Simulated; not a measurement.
# Simulated STM of H-type CrSe2, 2 layers, 3R stacking, part 3 of 3

Aim: Tersoff-Hamann images and vacuum spectra of H-type CrSe2, 2 layers, 3R stacking.

Plane-wave DFT, PBE-D4, built-in PAW (the session's first sound run).

So far. Step 2 (Relaxing the slab): The lattice constant a goes from 3.210 to 3.168 Å. Step 3 (Images and spectra): Over the biases and setpoints the corrugation runs from 0.0078 to 0.96 Å.

## Step 4: Varying the input

Level of this step: plane-wave DFT, PBE-D4, built-in PAW; Tersoff-Hamann images.

A run with a changed input: it repeats the earlier run that gave the images with kpoints.mp_grid.grid from [24, 24, 1] to [6, 6, 1]; its output block differs too.

input.yaml reads:

```yaml
crystal:
  lattice:
    - [3.1675120396, 0.0, 0.0]
    - [-1.5837560198, 2.7431458931, 0.0]
    - [0.0, 0.0, 26.3772569493]
  atoms:
    - { symbol: Se, position: [0.3333333333, 0.6666666667, 0.3222473063] }
    - { symbol: Cr, position: [0.0, 0.0, 0.3818930528] }
    - { symbol: Se, position: [0.3333333333, 0.6666666667, 0.4413798223] }
    - { symbol: Se, position: [0.6666666667, 0.3333333333, 0.5586037755] }
    - { symbol: Cr, position: [0.3333333333, 0.6666666667, 0.6181579723] }
    - { symbol: Se, position: [0.6666666667, 0.3333333333, 0.6777526937] }
kpoints:
  mp_grid: { grid: [6, 6, 1] }
hamiltonian:
  xc: pbe
  dispersion: d4
scf:
  occupations: { method: fermi_dirac, width: 0.05 }
  convergence: { dr2_threshold: 1.0e-09 }
  n_extra_bands: 13
efield:
  axis: 3
  dipole_correction: true
  ramp_position: 0.97
  ramp_width: 0.06
output:
  band_densities: [{ e_range: [-2.0, 0] }, { e_range: [0, 2.0] }]
  write_potential: true
  write_density: true
  volumetric_format: npy
```

Run with:

```bash
> dft run input.yaml --threads 2 --pin off --max-ram 3072MiB --backend cpu --events-out ev --progress --plain --runs-dir out
```

Numbers of over 12 decimals in the logs are rounded to 6 here.

Output:

```text
[...]
Crystal: 6 atoms, lattice volume = 229.191 Å³
Basis set: ecut = 420 eV, 4445 PW (Γ)
Bands: 59, of which v1, the nominal top of the filled ones, is band 46 counted from 1 (45 counted from 0)
Symmetry: 6 space group operations
[...]
k-points: 7 of 36 (time reversal used)
[...]
SCF iter   1: F=—  HF=-28637.338508 eV  |F-HF|=—  |Δ(HF+E_count)|=         —  Δρ=4.20e-3  dr2=2.86e-1  ethr=1.77e-3  p=-0.000 e·Å  D=-3.30e-4 V/Å  ΔV_dip=0.01 eV  dr2_dipole=3.16e-4  V_vac-E_F(+/−)=4.33/4.33 eV  ⟨swp⟩=9.3  Hψ=1704  notcnv=0  defer=8
[...]
SCF iter  14: F=-28637.320743 eV  HF=-28637.320743 eV  |F-HF|=5.82e-11  |Δ(HF+E_count)|=  8.73e-11  Δρ=2.24e-7  dr2=1.49e-10  ethr=1.09e-12  p=0.003 e·Å  D=2.17e-3 V/Å  ΔV_dip=-0.06 eV  dr2_dipole=2.71e-12  V_vac-E_F(+/−)=4.73/4.79 eV  ⟨swp⟩=1.0  Hψ=869  notcnv=0
SCF 1 converged in 14 iterations: F = -28637.320743 eV  dr2 = 1.49e-10
[...]
SCF converged after 14 iterations
Free energy (F): -28637.320743 eV
[...]
Internal energy: -28637.320590 eV  (E = F + TS)
E sigma→0 (E₀):  -28637.320667 eV
Entropy (-TS):   -0.000153 eV (-0.026 meV/atom)
Fermi energy:    3.367665 eV
Dipole field:    D = 0.002169 V/Å  (p = 0.002747 e·Å, saw-weighted, corrected)
Work function:   Φ+ = 4.7280 eV   Φ− = 4.7853 eV
[...]
--- Band table (eV; the first three rows and the last of 7) ---
  k-point 0: bands = [... 42 lower, 2.0737, 2.0737, 2.5297, 3.0760, 5.7929, 5.7929, 5.8911, 5.8911, ... 9 higher]
  k-point 1: bands = [... 42 lower, 1.6792, 2.0795, 2.4742, 2.7488, 4.6316, 4.7455, 4.8058, 5.0190, ... 9 higher]
  k-point 2: bands = [... 42 lower, 1.9479, 2.0318, 2.0666, 2.1556, 4.0446, 4.2725, 4.2986, 4.4021, ... 9 higher]
  k-point 6: bands = [... 42 lower, 1.1266, 1.2157, 2.8860, 2.9473, 3.7026, 3.7538, 4.5459, 4.5623, ... 9 higher]
--- Band densities, each state counted as filled ---
  window                                       electrons  max residual (eV)  cut levels
  e_range: [-2, 0]                              9.111111             3.0e-6           0
  e_range: [0, 2]                              10.666667             2.5e-4           0
```

The job ended after 2 s (2 threads of AMD EPYC 9R45, shared host; peak memory 0.56 GiB).

```csv
quantity,this run,earlier run,difference
dipole along the normal (e·Å),0.002747,0.002755,-7.8e-6
decay constant at -2 V (Å⁻¹),1.301,1.298,0.0033
"corrugation at -2 V, setpoint from 3 Å (Å)",0.3141,0.3146,-4.8e-4
decay constant at +2 V (Å⁻¹),1.078,1.075,0.0036
"corrugation at +2 V, setpoint from 3 Å (Å)",0.07030,0.06300,0.0073
```

What moves beyond 0.01 in its unit (for the dipole 0.5 % and 5e-5 e·Å, for corrugations under 0.1 Å a tenth of their size): corrugation at +2 V, setpoint from 3 Å (+0.0073 Å).

The change shows in the results, which are not taken further.

## Step 5: Varying the input

An input spoilt on purpose, to show how the run answers: it repeats the earlier run that gave the images with efield.ramp_position from 0.97 to 0.475, and scf.max_iter set to 50; its output block differs too.

Changes to input.yaml since step 4:

```diff
@@ -13,3 +13,3 @@
 kpoints:
-  mp_grid: { grid: [6, 6, 1] }
+  mp_grid: { grid: [24, 24, 1] }
 hamiltonian:
@@ -21,2 +21,3 @@
   n_extra_bands: 13
+  max_iter: 50
 efield:
@@ -24,3 +25,3 @@
   dipole_correction: true
-  ramp_position: 0.97
+  ramp_position: 0.475
   ramp_width: 0.06
```

Output:

```text
[...]
Crystal: 6 atoms, lattice volume = 229.191 Å³
Basis set: ecut = 420 eV, 4445 PW (Γ)
Bands: 59, of which v1, the nominal top of the filled ones, is band 46 counted from 1 (45 counted from 0)
Symmetry: 6 space group operations
[...]
k-points: 61 of 576 (time reversal used)
[...]
SCF iter   1: F=—  HF=-29529.747097 eV  |F-HF|=—  |Δ(HF+E_count)|=         —  Δρ=7.18e-1  dr2=2.04e4  ethr=1.77e-3  p=-3.798 e·Å  D=-3.00e0 V/Å  ΔV_dip=79.09 eV  dr2_dipole=1.10e5  V_vac-E_F(+/−)=43.57/-27.64 eV  ⟨swp⟩=24.7  Hψ=41625  notcnv=0  defer=237
[...]
SCF iter  24: F=-28636.731046 eV  HF=-28636.731046 eV  |F-HF|=1.13e-9  |Δ(HF+E_count)|=   1.19e-8  Δρ=4.40e-7  dr2=6.69e-10  ethr=1.09e-12  p=-0.377 e·Å  D=-2.98e-1 V/Å  ΔV_dip=7.86 eV  dr2_dipole=3.58e-10  V_vac-E_F(+/−)=-4.42/-6.44 eV  ⟨swp⟩=19.7  Hψ=20642  notcnv=0
WARN: efield: at this solve's end the planar-averaged density reaches 2.20e0 e/Å³ inside the ramp window [0.4371, 0.5729] (bound 1e-5 e/Å³); the window's nearer edge stands 0.00 Å from this solve's nearest atom along the axis. Its work functions, free energy, forces, stress, dipole, levels and responses can be off, and this figure does not tell by how much. The cell may have no vacuum along `efield.axis`. A short vacuum, a low `basis.ecutwfc` or `basis.ecutrho_ratio` and negative occupations (`scf.occupations.method`) can put density there. See the manual's quickstart, § The vacuum guard
SCF 1 converged in 24 iterations: F = -28636.731046 eV  dr2 = 6.69e-10
[...]
SCF converged after 24 iterations
Free energy (F): -28636.731046 eV
[...]
Internal energy: -28636.712479 eV  (E = F + TS)
E sigma→0 (E₀):  -28636.721762 eV
Entropy (-TS):   -0.018567 eV (-3.094 meV/atom)
Fermi energy:    3.344871 eV
Dipole field:    D = -0.298008 V/Å  (p = -0.377453 e·Å, saw-weighted, corrected)
Work function:   Φ+ = -4.4241 eV (in doubt: plateau slope 1.4e1 eV/Å)   Φ− = -6.4424 eV (in doubt: plateau slope 5.6e0 eV/Å)
[...]
Vacuum region:   at the solve's end the planar-averaged density reaches 2.20e0 e/Å³ inside the ramp window [0.4371, 0.5729] (bound 1e-5 e/Å³)
[...]
--- Band table (eV; the first three rows and the last of 61) ---
  k-point 0: bands = [... 42 lower, 2.3624, 2.5080, 2.5080, 3.3461, 5.1963, 5.1963, 5.5109, 5.5109, ... 9 higher]
  k-point 1: bands = [... 42 lower, 2.3159, 2.4767, 2.5473, 3.3351, 5.0800, 5.1883, 5.3703, 5.4796, ... 9 higher]
  k-point 2: bands = [... 42 lower, 2.2351, 2.3872, 2.5940, 3.2945, 4.8027, 5.0264, 5.1311, 5.4256, ... 9 higher]
  k-point 60: bands = [... 42 lower, 0.6495, 1.7289, 2.4345, 3.2936, 3.3678, 4.0621, 4.1893, 4.3373, ... 9 higher]
--- Band densities, each state counted as filled ---
  window                                       electrons  max residual (eV)  cut levels
  e_range: [-2, 0]                              8.788194             4.8e-6           0
  e_range: [0, 2]                              10.197917             4.9e-4           0
```

It took 52 s on 2 threads; peak memory 1.1 GiB.

```csv
quantity,this run,earlier run,difference
dipole along the normal (e·Å),-0.3775,0.002755,-0.38
```

It moves by -0.38 e·Å.

With the ramp this near the atoms the program warns of density in it; these numbers are not the system's.

## Step 6: Results

| Quantity | Value |
| --- | --- |
| filled states, sample bias -0.8 V, setpoint the mean density at 3 Å | corrugation 0.96 Å, highest 1.8 Å off the nearest upper atom (Se) |
| filled states, sample bias -0.8 V, setpoint the mean density at 5 Å | corrugation 0.22 Å, highest 1.8 Å off the nearest upper atom (Se) |
| filled states, sample bias -2 V, setpoint the mean density at 3 Å | corrugation 0.31 Å, highest over Se |
| filled states, sample bias -2 V, setpoint the mean density at 5 Å | corrugation 0.045 Å, highest over Se |
| filled states, sample bias -3 V, setpoint the mean density at 3 Å | corrugation 0.37 Å, highest over Se |
| filled states, sample bias -3 V, setpoint the mean density at 5 Å | corrugation 0.060 Å, highest over Se |
| empty states, sample bias +0.8 V, setpoint the mean density at 3 Å | corrugation 0.049 Å, highest 1.8 Å off the nearest upper atom (Se) |
| empty states, sample bias +0.8 V, setpoint the mean density at 5 Å | corrugation 0.018 Å, highest 1.8 Å off the nearest upper atom (Se) |
| empty states, sample bias +2 V, setpoint the mean density at 3 Å | corrugation 0.063 Å, highest 1.8 Å off the nearest upper atom (Se) |
| empty states, sample bias +2 V, setpoint the mean density at 5 Å | corrugation 0.0078 Å, too flat to name a site |
| empty states, sample bias +3 V, setpoint the mean density at 3 Å | corrugation 0.19 Å, highest over Se |
| empty states, sample bias +3 V, setpoint the mean density at 5 Å | corrugation 0.054 Å, highest over Se |

In words: The bright spots lie over a site between the upper atoms or, by bias and height, over Se in the filled states and over a site between the upper atoms or, by bias and height, over Se in the empty states, with corrugations from 0.0078 to 0.96 Å. Between 3 and 5 Å the density falls as exp(−2κz) with κ from 1.07 to 1.41 Å⁻¹, so the current drops by a factor of 8.5 to 17 per ångström. Biases count from the Fermi level of the run, which lies in the gap, so windows that don't reach a band edge give no image. The Tersoff-Hamann model takes an s-wave tip and leaves out forces between tip and sample. The main runs have no spin polarisation; a magnetic state could lie lower and would change these results. Spin-orbit coupling is left out.

[Logs are printed without paths, hosts, clocks, repeated set-up lines and the standing remarks that a program may print on its own settings, such as how far it seeks lower states.]

[Hosts, paths, dates, database ids (printed as entryN), source tags and the programs' standing remarks are cut or masked in the printed files.]
